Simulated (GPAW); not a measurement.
Computed results, one entry a study.

```xyz
16
Lattice="0.000 5.476 5.476 5.476 0.000 5.476 5.476 5.476 0.000" Properties=species:S:1:pos:R:3 pbc="T T T" subject="Ga K ELNES/XANES of zinc-blende (GaAs)₁₋ₓ(GaP)ₓ at x = 0.875 from DFT" method="X-ray absorption from dipole matrix elements to empty bands, plane-wave PAW PBE (and 2 further levels or steps)" program="GPAW 26.7.0" settings_of_one_run="absorber element Ga, edge K, core hole XCH, cutoff 400 eV, 3×3×3 k-mesh, smearing width 0.04 eV, charge keyword -1 e, hole distance 7.745 Å, k mesh spectrum 4×4×4, empty bands 168, core width tabulated 1.82 eV" cost="4 runs, 6.1 min in all on 4 MPI ranks of Arm Neoverse V2, shared host (the runs of this entry)" absorber_and_edge="Ga K, atom 1 of the ground-state input (counted from 1)" surroundings="3 P at 2.36 Å and 1 As at 2.42 Å (tetrahedral)" highest_intensity_below_24_ev="3.8 eV above the zero, height 1.73"
Ga    5.497   10.930    5.499
P     1.370    1.366    1.369
Ga    2.746    8.203    5.475
P     4.097    4.111    1.365
Ga    8.178   10.912    8.194
As    4.099    1.364    4.099
Ga    5.491    8.240    8.184
P     6.839    4.094    4.118
Ga   10.929    8.201    8.199
P     1.343    4.096    4.096
Ga    8.198    5.466    8.220
P     4.101    6.831    4.104
Ga    8.180    8.240    5.487
P     4.098    4.108    6.833
Ga    5.479    5.480    5.479
P     6.846    6.847    6.847
```

[Logs are printed without paths, hosts, clocks, repeated set-up lines and the standing remarks that a program may print on its own settings, such as how far it seeks lower states.]

[Hosts, paths, dates, database ids (printed as entryN), source tags and the programs' standing remarks are cut or masked in the printed files.]

[Lists of maxima count a maximum above −3 eV only where it reaches 4 % of the highest in the window and stands out from its surroundings by 2 % of it (1.5 % where it reaches 55 %); shoulders and weaker maxima are passed over, and of the rest the first, up to two pre-edge ones and the few strongest are named.]
